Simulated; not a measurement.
# Offsets and T(E) for SnS2/ZnCl2

Wanted: offsets, T(E) and decay with thickness for SnS2/ZnCl2. The lead is SnS2 1T layers and the layer set into it ZnCl2 1T layers, on a common net of side 3.68 Å (+0.0 % and +2.2 % against typed lattice constants near PBE's). Layer spacings come from each crystal relaxed along the normal on that net, and the joins take the mean spacing. The first steps treat the bulk crystals alone.

Calculated with an electronic-structure code; PBE+D3(BJ) DFT, plane waves, PAW files, in the first sound run; inputs show where later runs differ.

## Step 1: The starting structure

It takes space group P-3m1 (No. 164, trigonal). The conventional cell has a = 3.680 Å, b = 3.680 Å, c = 5.900 Å, α = 90.00°, β = 90.00°, γ = 120.00°. Nearest to S lie 3 Sn at 2.59 Å. Sn has 6 S at 2.59 Å nearest. Farther neighbours and most contacts between anions are not listed.

## Step 2: Relaxing along the normal, strain 0, crystal SnS2 1T layers

The crystal is held to the common net and relaxed along the normal.

Input file input.yaml:

```yaml
crystal:
  lattice:
    - [3.68, 0.0, 0.0]
    - [-1.84, 3.1869734859, 0.0]
    - [0.0, 0.0, 5.9]
  atoms:
    - { symbol: S, position: [0.3333333333, 0.6666666667, 0.0] }
    - { symbol: Sn, position: [0.0, 0.0, 0.2508474576] }
    - { symbol: S, position: [0.6666666667, 0.3333333333, 0.5016949153] }
kpoints:
  mp_grid: { grid: [8, 8, 4] }
scf:
  occupations: { method: fixed }
  max_iter: 120
hamiltonian:
  xc: pbe
  dispersion: d3bj
output: {}
relax:
  f_tol: 0.01
  max_steps: 40
  cell: { fix: [a, b, angles] }
```

Command:

```sh
dft run input.yaml --threads 4 --pin off --max-ram 10240MiB --backend cpu --events-out ev --progress --plain --runs-dir out
```

Numbers of over 12 decimals in the logs are rounded to 6 here.

Log:

```text
Engine: dft, x86_64-unknown-linux-gnu
Pseudopotentials: kind: paw
Pseudopotential: S, paw, valence charge 6, recommended cutoff 420 eV (normal), S.paw
Pseudopotential: Sn, paw, valence charge 14, recommended cutoff 420 eV (normal), Sn.paw
Functional definition: PBE
  parameter kappa = 0.804
  parameter beta = 0.066725
  exchange = pbe_x(kappa = kappa, mu = beta*pi^2/3)
  correlation = pbe_c(beta = beta)
Crystal: 3 atoms, lattice volume = 69.196 Å³
Basis set: ecut = 420 eV, 1387 PW (Γ), exchange–correlation on 50×50×80 points (8 copies of the dense FFT grid, shifted against one another)
Bands: 17, of which v1, the nominal top of the filled ones, is band 13 counted from 1 (12 counted from 0)
Symmetry: 12 space group operations
Space group: P-3m1 (ITA 164), of the structure as read, at distance tolerance 4.1e-5 Å
k-points: 35 of 256
Non-local potential: S, projectors of the file, l = 0: 2, l = 1: 2, l = 2: 2
Non-local potential: Sn, projectors of the file, l = 0: 2, l = 1: 2, l = 2: 2, l = 3: 2
PAW form: soft (Blöchl's): semilocal exchange-correlation on the pseudo side does not see the compensation charge
PAW one-centre angular grid: S, 110 points (default); XC on 64 Gauss nodes
PAW one-centre angular grid: Sn, 590 points (default); XC on 64 Gauss nodes
Initial density: superposition of atomic densities (neutral atoms: chi_scale 0, normalization atom), corrected by the library's trained network
Initial wavefunctions: pseudopotential atomic-orbital guess
Functional: x = pbe(κ = 0.804, μ = 0.219515), c = pbe(β = 0.066725)
SCF iter   1: F=—  HF=-7830.396985 eV  |F-HF|=—  |Δ(HF+E_count)|=         —  Δρ=1.11e-3  dr2=4.86e-4  ethr=1.77e-3  ⟨swp⟩=5.0  Hψ=2793  notcnv=0  defer=66
preconditioner: auto → Resta (q_TF=auto, 2.318 Å⁻¹)  ε∞=3.0  [insulator: Δε(μ)=1.378 eV  Ē_g=15.987 eV  n_scr=22 (ndim 8)  ℏωp=22.8 eV  f_vac=0.024  ε∞_Penn≈3.0]
SCF iter   2: F=—  HF=-7830.396448 eV  |F-HF|=—  |Δ(HF+E_count)|=   5.37e-4  Δρ=5.99e-4  dr2=2.22e-4  ethr=1.87e-6  ⟨swp⟩=2.0  Hψ=1400  notcnv=0  defer=70
SCF iter   3: F=—  HF=-7830.396635 eV  |F-HF|=—  |Δ(HF+E_count)|=   1.87e-4  Δρ=3.75e-4  dr2=7.86e-5  ethr=8.54e-7  ⟨swp⟩=2.0  Hψ=1120  notcnv=0  defer=70
SCF iter   4: F=—  HF=-7830.396667 eV  |F-HF|=—  |Δ(HF+E_count)|=   3.20e-5  Δρ=1.54e-4  dr2=1.37e-5  ethr=3.02e-7  ⟨swp⟩=2.2  Hψ=812  notcnv=0  defer=66
SCF iter   5: F=—  HF=-7830.396662 eV  |F-HF|=—  |Δ(HF+E_count)|=   5.00e-6  Δρ=2.43e-5  dr2=8.13e-7  ethr=5.28e-8  ⟨swp⟩=2.0  Hψ=1050  notcnv=0  defer=70
SCF iter   6: F=—  HF=-7830.396662 eV  |F-HF|=—  |Δ(HF+E_count)|=   7.58e-8  Δρ=1.74e-5  dr2=2.03e-7  ethr=3.13e-9  ⟨swp⟩=2.1  Hψ=720  notcnv=0  defer=70
SCF iter   7: F=-7830.396662 eV  HF=-7830.396662 eV  |F-HF|=2.16e-8  |Δ(HF+E_count)|=   6.77e-8  Δρ=5.78e-6  dr2=2.36e-8  ethr=3.85e-10  ⟨swp⟩=4.5  Hψ=1967  notcnv=0
SCF 1 converged in 7 iterations: F = -7830.396662 eV  dr2 = 2.36e-8
  greatest PAW one-centre occupation: 0.993 electrons in one spin orbital (limit 2), on the Sn atom at site 1 (counted from 0), in its partial waves of l = 2
relax step   1: F+E_penalty+E_count = -7830.39666153 eV  Δ(F+E_penalty+E_count) = +0.000e0 eV  max|allowed force component| = 2.913e-2 eV/Å  Δτ_max = 0.0000 Å  P = -0.692 GPa  Ω = 69.196 Å³  fix = [a, b, alpha, beta, gamma]  reactions: a -0.706, b -0.706 GPa  (7 SCF iters, dr2 threshold 1.00e-7 eV, accepted)
Crystal: 3 atoms, lattice volume = 68.386 Å³
Basis set: ecut = 420 eV, 1363 PW (Γ), exchange–correlation on 50×50×80 points (8 copies of the dense FFT grid, shifted against one another)
Initial density: handed on by an earlier stage of this run
Initial wavefunctions: those handed on with the density
iter 1 solved again at ethr=1.07e-6 eV; its pass at ethr=3.10e-3 eV (dr2=2.77e-4 eV) is discarded
SCF iter   1: F=—  HF=-7830.398554 eV  |F-HF|=—  |Δ(HF+E_count)|=         —  Δρ=7.28e-4  dr2=2.71e-4  ethr=1.07e-6  ⟨swp⟩=2.1  Hψ=3459  notcnv=0  defer=35
automatic band count: iteration 1 solves 16 bands in place of 17: the levels show a gap, and the empty bands left out lie too high to hold charge; the band table lists the bands solved (type scf.n_extra_bands for more)
preconditioner: auto → Resta (q_TF=auto, 2.322 Å⁻¹)  ε∞=3.2  [insulator: Δε(μ)=1.326 eV  Ē_g=15.526 eV  n_scr=22 (ndim 8)  ℏωp=22.9 eV  f_vac=0.020  ε∞_Penn≈3.2]
SCF iter   2: F=—  HF=-7830.398594 eV  |F-HF|=—  |Δ(HF+E_count)|=   4.05e-5  Δρ=3.78e-4  dr2=6.96e-5  ethr=1.04e-6  ⟨swp⟩=2.0  Hψ=813  notcnv=0  defer=35
SCF iter   3: F=—  HF=-7830.398604 eV  |F-HF|=—  |Δ(HF+E_count)|=   1.01e-5  Δρ=5.49e-5  dr2=2.21e-6  ethr=2.68e-7  ⟨swp⟩=2.5  Hψ=895  notcnv=0  defer=35
SCF iter   4: F=—  HF=-7830.398607 eV  |F-HF|=—  |Δ(HF+E_count)|=   2.64e-6  Δρ=1.58e-5  dr2=3.01e-7  ethr=1.15e-9  ⟨swp⟩=5.5  Hψ=2269  notcnv=0
SCF iter   5: F=-7830.398607 eV  HF=-7830.398607 eV  |F-HF|=4.03e-8  |Δ(HF+E_count)|=   2.11e-7  Δρ=5.37e-6  dr2=2.68e-8  ethr=1.15e-9  ⟨swp⟩=5.0  Hψ=2023  notcnv=0
SCF 2 converged in 5 iterations: F = -7830.398607 eV  dr2 = 2.68e-8
relax step   2: F+E_penalty+E_count = -7830.39860715 eV  Δ(F+E_penalty+E_count) = -1.946e-3 eV  max|allowed force component| = 2.620e-2 eV/Å  Δτ_max = 0.0107 Å  P = -0.298 GPa  Ω = 68.386 Å³  energy of the carried Pulay correction = +2.074e-4 eV  fix = [a, b, alpha, beta, gamma]  reactions: a -0.432, b -0.432 GPa  (5 SCF iters, dr2 threshold 3.00e-7 eV, accepted)
Crystal: 3 atoms, lattice volume = 67.752 Å³
Basis set: ecut = 420 eV, 1339 PW (Γ), exchange–correlation on 50×50×80 points (8 copies of the dense FFT grid, shifted against one another)
iter 1 solved again at ethr=8.48e-7 eV; its pass at ethr=3.10e-3 eV (dr2=2.20e-4 eV) is discarded
SCF iter   1: F=—  HF=-7830.399030 eV  |F-HF|=—  |Δ(HF+E_count)|=         —  Δρ=7.22e-4  dr2=2.10e-4  ethr=8.48e-7  ⟨swp⟩=2.1  Hψ=3461  notcnv=0  defer=35
automatic band count: iteration 1 solves 16 bands in place of 17: the levels show a gap, and the empty bands left out lie too high to hold charge; the band table lists the bands solved (type scf.n_extra_bands for more)
preconditioner: auto → Resta (q_TF=auto, 2.326 Å⁻¹)  ε∞=3.2  [insulator: Δε(μ)=1.269 eV  Ē_g=15.522 eV  n_scr=22 (ndim 8)  ℏωp=23.0 eV  f_vac=0.017  ε∞_Penn≈3.2]
SCF iter   2: F=—  HF=-7830.399011 eV  |F-HF|=—  |Δ(HF+E_count)|=   1.92e-5  Δρ=3.91e-4  dr2=5.73e-5  ethr=8.07e-7  ⟨swp⟩=2.0  Hψ=746  notcnv=0  defer=23
SCF iter   3: F=—  HF=-7830.399045 eV  |F-HF|=—  |Δ(HF+E_count)|=   3.45e-5  Δρ=5.21e-5  dr2=2.99e-6  ethr=2.20e-7  ⟨swp⟩=2.7  Hψ=960  notcnv=0  defer=22
SCF iter   4: F=—  HF=-7830.399046 eV  |F-HF|=—  |Δ(HF+E_count)|=   8.43e-7  Δρ=1.89e-5  dr2=3.07e-7  ethr=1.15e-8  ⟨swp⟩=2.1  Hψ=776  notcnv=0  defer=2
SCF iter   5: F=-7830.399047 eV  HF=-7830.399047 eV  |F-HF|=2.86e-8  |Δ(HF+E_count)|=   5.33e-7  Δρ=4.31e-6  dr2=1.57e-8  ethr=1.65e-10  ⟨swp⟩=5.2  Hψ=2141  notcnv=0
SCF 3 converged in 5 iterations: F = -7830.399047 eV  dr2 = 1.57e-8
relax step   3: F+E_penalty+E_count = -7830.39904667 eV  Δ(F+E_penalty+E_count) = -4.395e-4 eV  max|allowed force component| = 1.788e-2 eV/Å  Δτ_max = 0.0165 Å  P = -0.301 GPa  Ω = 67.752 Å³  energy of the carried Pulay correction = +3.713e-4 eV  fix = [a, b, alpha, beta, gamma]  reactions: a -0.433, b -0.433 GPa  (5 SCF iters, dr2 threshold 4.29e-8 eV, accepted)
[...]
relax step   4: F+E_penalty+E_count = -7830.39906914 eV  Δ(F+E_penalty+E_count) = -2.246e-5 eV  max|allowed force component| = 1.840e-4 eV/Å  Δτ_max = 0.0051 Å  P = -0.280 GPa  Ω = 67.927 Å³  energy of the carried Pulay correction = +3.260e-4 eV  fix = [a, b, alpha, beta, gamma]  reactions: a -0.419, b -0.419 GPa  (5 SCF iters, dr2 threshold 2.00e-8 eV, accepted)
Initial wavefunctions: pseudopotential atomic-orbital guess (no wavefunctions were taken with the density)
iter 1 solved again at ethr=3.02e-7 eV; its pass at ethr=3.10e-3 eV (dr2=7.85e-5 eV) is discarded
SCF iter   1: F=—  HF=-7830.398745 eV  |F-HF|=—  |Δ(HF+E_count)|=         —  Δρ=1.85e-5  dr2=3.21e-8  ethr=3.02e-7  ⟨swp⟩=3.4  Hψ=4474  notcnv=0  defer=70
eigensolver tolerance schedule: the retry pair's looser diagonalisation over-reported the residual by 2442.14 of it (diagonalisation noise at 0.31 of the residual, at the tolerance the schedule requests for it); recorded, not acted on — ethr = c·dr2/N_el stays at c = 1.0e-1
preconditioner: auto → Resta (q_TF=auto, 2.325 Å⁻¹)  ε∞=3.1  [insulator: Δε(μ)=1.287 eV  Ē_g=16.020 eV  n_scr=22 (ndim 8)  ℏωp=23.0 eV  f_vac=0.019  ε∞_Penn≈3.1]
SCF iter   2: F=—  HF=-7830.398788 eV  |F-HF|=—  |Δ(HF+E_count)|=   4.30e-5  Δρ=9.62e-6  dr2=8.87e-9  ethr=1.24e-10  ⟨swp⟩=2.5  Hψ=1113  notcnv=0  defer=65
SCF iter   3: F=—  HF=-7830.398788 eV  |F-HF|=—  |Δ(HF+E_count)|=   4.32e-8  Δρ=1.19e-6  dr2=5.37e-10  ethr=3.41e-11  ⟨swp⟩=2.0  Hψ=1050  notcnv=0  defer=65
SCF iter   4: F=—  HF=-7830.398788 eV  |F-HF|=—  |Δ(HF+E_count)|=  2.60e-10  Δρ=2.57e-7  dr2=3.33e-11  ethr=2.07e-12  ⟨swp⟩=2.0  Hψ=1050  notcnv=0  defer=65
SCF iter   5: F=-7830.398788 eV  HF=-7830.398788 eV  |F-HF|=3.64e-12  |Δ(HF+E_count)|=  6.18e-11  Δρ=8.19e-8  dr2=8.55e-12  ethr=1.00e-12  ⟨swp⟩=6.2  Hψ=2607  notcnv=0
SCF 5 converged in 5 iterations: F = -7830.398788 eV  dr2 = 8.55e-12
relax step   5: F+E_penalty+E_count = -7830.39878826 eV  Δ(F+E_penalty+E_count) = +2.809e-4 eV  max|allowed force component| = 3.220e-4 eV/Å  Δτ_max = 0.0000 Å  P = -0.281 GPa  Ω = 67.927 Å³  fix = [a, b, alpha, beta, gamma]  reactions: a -0.418, b -0.418 GPa  stress off target by 4.72e-3 GPa on what of the cell is left free  SCF on the basis re-selected at this cell (its energy is not comparable with the rows above)  (5 SCF iters)
basis re-selected at this cell: Δ(F+E_penalty+E_count) = +2.809e-4 eV, ΔP = -0.000 GPa vs the last step (what re-selecting the basis moved, of the pressure what is left beyond the Pulay correction that the steps carried, after the strain that the cell walked since its last selection, with what the two solves' SCF thresholds leave and, on support functions, any second-order correction that the steps lacked; it is no m [...]
SCF converged after 5 iterations
Free energy (F): -7830.398788 eV
Harris-Foulkes:  -7830.398788 eV  (|F-HF|=3.64e-12)
Internal energy: -7830.398788 eV  (E = F + TS)
E sigma→0 (E₀):  -7830.398788 eV
Fermi energy:    6.668252 eV
--- Per-component energies (eV) ---
  E_band       = -117.973845
  E_kinetic    = 400.402078
  E_local      = -1539.832217  (includes V_loc(G=0)·N_el)
  E_nonlocal   = 26.998940
  E_hartree    = 819.007391
  E_xc         = -574.705158
  E_vxc        = -268.746737  (∫ρ·V_xc dr)
  E_paw        = -5343.149122  (= ΣΔE_a)
  E_vpaw       = -374.810780  (= ΣTr[D̂ρ^β])
  E_aug_tail   = 0.000003  (compensation charges beyond the density's cutoff)
  E_ewald      = -1618.139349
  E_disp       = -0.981352  (pairwise vdW)
  E_smearing   = -0.000000  (= −TS)
  E_closure    = 0.000000  (closes the sum)
  Σ components = -7830.398788   (vs F -7830.398788, Δ=0.00e0)
--- Forces (eV/Å), atoms counted from 1 ---
  atom   1  S      0.00000000    -0.00000000    -0.00032201
  atom   2  Sn    -0.00000000    -0.00000000     0.00000000
  atom   3  S     -0.00000000     0.00000000     0.00032201
  max |Σ_I F_I| component: 4.63e-17 eV/Å
--- Stress (GPa, compression-positive) ---
       -0.418417       0.000000      -0.000000
       -0.000000      -0.418417       0.000000
       -0.000000       0.000000      -0.004722
  P = ⅓ Tr σ = -0.2805 GPa (-2.805 kbar)
--- Relaxed structure (4 steps of the walk, 4 accepted, 1 SCFs on fresh bases) ---
  F+E_penalty+E_count = -7830.39878826 eV   max|allowed force component| = 3.220e-4 eV/Å   (the final SCF, on the basis selected at the relaxed cell)
  cell:  # Å, volume = 67.9273 Å³
    - [3.680000, 0, 0]
    - [-1.840000, 3.186973, 0]
    - [0, 0, 5.791856]
  atoms:
    - { symbol: S, position: [0.333333, 0.666667, -0.00373582] }
    - { symbol: Sn, position: [0, 0, 0.250847] }
    - { symbol: S, position: [0.666667, 0.333333, 0.505431] }
```

Run time: 3 s. Hardware: 4 threads of Intel Xeon Platinum 8259CL at 2.50GHz (Skylake/Cascade Lake), shared host; peak memory 0.45 GiB; 9.8 s of CPU time.

Step by step:

| step | energy less that of the first step (eV) | largest force component (eV/Å) | pressure (GPa) | volume (Å³) |
| --- | --- | --- | --- | --- |
| 1 | 0.0000 | 0.0291 | -0.69 | 69.20 |
| 2 | -0.0019 | 0.0262 | -0.30 | 68.39 |
| 3 | -0.0024 | 0.0179 | -0.30 | 67.75 |
| 4 | -0.0024 | 0.0002 | -0.28 | 67.93 |
| 5* | -0.0021 | 0.0003 | -0.28 | 67.93 |

Relaxation steps marked * repeat the geometry before them on a plane-wave basis chosen anew for their cell, so energy and pressure can jump there.

Forces are held to the 12 operations that the run works with; a distortion that breaks them can't arise in this run.

| conventional cell, symmetrised | before | after | change |
| --- | --- | --- | --- |
| a (Å) | 3.680 | 3.680 | -0.0 % |
| b (Å) | 3.680 | 3.680 | -0.0 % |
| c (Å) | 5.900 | 5.792 | -1.8 % |
| volume (Å³/atom) | 23.07 | 22.64 | -1.8 % |

The atoms that moved most (Å, as changes of fractional coordinates times the final cell):

```csv
atom,dx,dy,dz,length
S3,0.000,0.000,0.022,0.022
S1,0.000,0.000,-0.022,0.022
```

The relaxed structure:

```xyz
3
Lattice="3.6800 0.0000 0.0000 -1.8400 3.1870 0.0000 0.0000 0.0000 5.7919" Properties=species:S:1:pos:R:3 pbc="T T T"
S     0.0000    2.1246   -0.0216
Sn    0.0000    0.0000    1.4529
S     1.8400    1.0623    2.9274
```

Numbers from this step:

| Quantity | Value |
| --- | --- |
| free energy | -7830.3988 eV |
| Fermi energy | 6.668 eV |
| pressure | -0.2805 GPa |

The relaxation ends with a largest force component of 3.2e-4 eV/Å.

## Step 3: Band edges, strain 0, crystal SnS2 1T layers

This step: PBE DFT, plane waves, PAW files.

The band edges of this cell are searched, off the mesh as well.

Input file input.yaml:

```yaml
crystal:
  lattice:
    - [3.68, 0.0, 0.0]
    - [-1.84, 3.1869734859, 0.0]
    - [0.0, 0.0, 5.7918563005]
  atoms:
    - { symbol: S, position: [0.3333333333, 0.6666666667, -0.0037358166] }
    - { symbol: Sn, position: [0.0, 0.0, 0.2508474576] }
    - { symbol: S, position: [0.6666666667, 0.3333333333, 0.5054307318] }
kpoints:
  mp_grid: { grid: [8, 8, 4] }
  band_path: { path: [VBM, CBM], npoints: 24 }
scf:
  occupations: { method: fixed }
  max_iter: 120
hamiltonian:
  xc: pbe
output:
  eigenvalues: true
checkpoint:
  write: SnS2.run
  compress: false
  write_wavefunctions: false
```

Log:

```text
[...]
Crystal: 3 atoms, lattice volume = 67.927 Å³
Basis set: ecut = 420 eV, 1339 PW (Γ)
Bands: 17, of which v1, the nominal top of the filled ones, is band 13 counted from 1 (12 counted from 0)
Symmetry: 12 space group operations
[...]
k-points: 35 of 256
[...]
SCF iter   1: F=—  HF=-7829.417966 eV  |F-HF|=—  |Δ(HF+E_count)|=         —  Δρ=1.11e-3  dr2=5.29e-4  ethr=1.77e-3  ⟨swp⟩=5.0  Hψ=2789  notcnv=0  defer=66
[...]
SCF iter   7: F=-7829.417480 eV  HF=-7829.417480 eV  |F-HF|=1.89e-8  |Δ(HF+E_count)|=   9.59e-8  Δρ=5.47e-6  dr2=2.12e-8  ethr=3.85e-10  ⟨swp⟩=6.1  Hψ=2521  notcnv=0
SCF 1 converged in 7 iterations: F = -7829.417480 eV  dr2 = 2.12e-8
[...]
NSCF: frozen V_eff on 34 k-points
[...]
SCF converged after 7 iterations
Free energy (F): -7829.417480 eV
[...]
Internal energy: -7829.417480 eV  (E = F + TS)
E sigma→0 (E₀):  -7829.417480 eV
Fermi energy:    6.668282 eV
[...]
--- Band table (eV; the first three rows and the last of 35) ---
  k-point 0: bands = [... 9 lower, 5.8788, 6.1131, 6.1131, 6.6683, 8.2936, 10.1060, 11.9021, 11.9021]
  k-point 1: bands = [... 9 lower, 5.8125, 5.8125, 6.2100, 6.2100, 9.0439, 10.1510, 11.7426, 11.7426]
  k-point 2: bands = [... 9 lower, 5.7696, 5.7696, 6.2844, 6.2844, 9.5311, 10.1822, 11.5945, 11.5945]
  k-point 34: bands = [... 9 lower, 2.6547, 3.3571, 6.1832, 6.2942, 9.3701, 11.8561, 11.9862, 13.3297]
```

Run time: 2.7 s. Hardware: 4 threads; peak memory 0.41 GiB; 9.1 s of CPU time.

This step gave:

```yaml
free_energy: -7829.4175 eV
gap_on_the_k_mesh: 1.287 eV
gap_on_path: 1.191 eV, by band count; negative where bands overlap
edge_places_on_path: 0, 0.9620 1/A along the path
```

The electronic bands at the labelled points (eV, zero at the Fermi level (highest filled level under fixed occupations); v1 is the highest filled band, c1 the lowest empty one):

| point | v4 | v3 | v2 | v1 | c1 | c2 | c3 | c4 |
| --- | --- | --- | --- | --- | --- | --- | --- | --- |
| VBM | -1.19 | -0.58 | -0.51 | 0.01 | 2.04 | 3.78 | 5.04 | 5.36 |
| halfway | -2.33 | -1.60 | -0.68 | -0.31 | 2.26 | 4.72 | 5.88 | 6.30 |
| CBM | -2.50 | -2.15 | -0.89 | -0.71 | 1.20 | 4.54 | 6.15 | 6.42 |

The electronic bands as a text plot (rows in eV, shown from -7.0 to 5.3 only; labels by their first letter):

```
    5.1 |++++++++++++++++++++++
    4.6 |               +++++++++++++++++++++++++++++++++++++++++
    4.1 |    +++++++++++
    3.5 |++++
    3.0 |
    2.5 |        +++++++++++++++++++++
    2.0 |++++++++                     +++++++
    1.5 |                                    +++++++++++++++++
    1.0 |                                                     +++
    0.5 |
   -0.1 |*****************************
   -0.6 |********************************************************
   -1.1 |********         *******            ********************
   -1.6 |*****************       ********
   -2.1 |             ****************   ************************
   -2.6 |                    ****     ***************************
   -3.1 |                        ************
   -3.7 |                                    *******
   -4.2 |                                           **********
   -4.7 |                                                     ***
   -5.2 |
   -5.7 |**********************************
   -6.2 |                                  *********
   -6.7 |                                           *************
         V                                                      C
```

The searched edges give 1.19 eV, under the 1.29 eV of the mesh, which misses an edge.

(Continued in part 2 of 4.)

[Logs are printed without paths, hosts, clocks, repeated set-up lines and the standing remarks that a program may print on its own settings, such as how far it seeks lower states.]

[Hosts, paths, dates, database ids (printed as entryN), source tags and the programs' standing remarks are cut or masked in the printed files.]
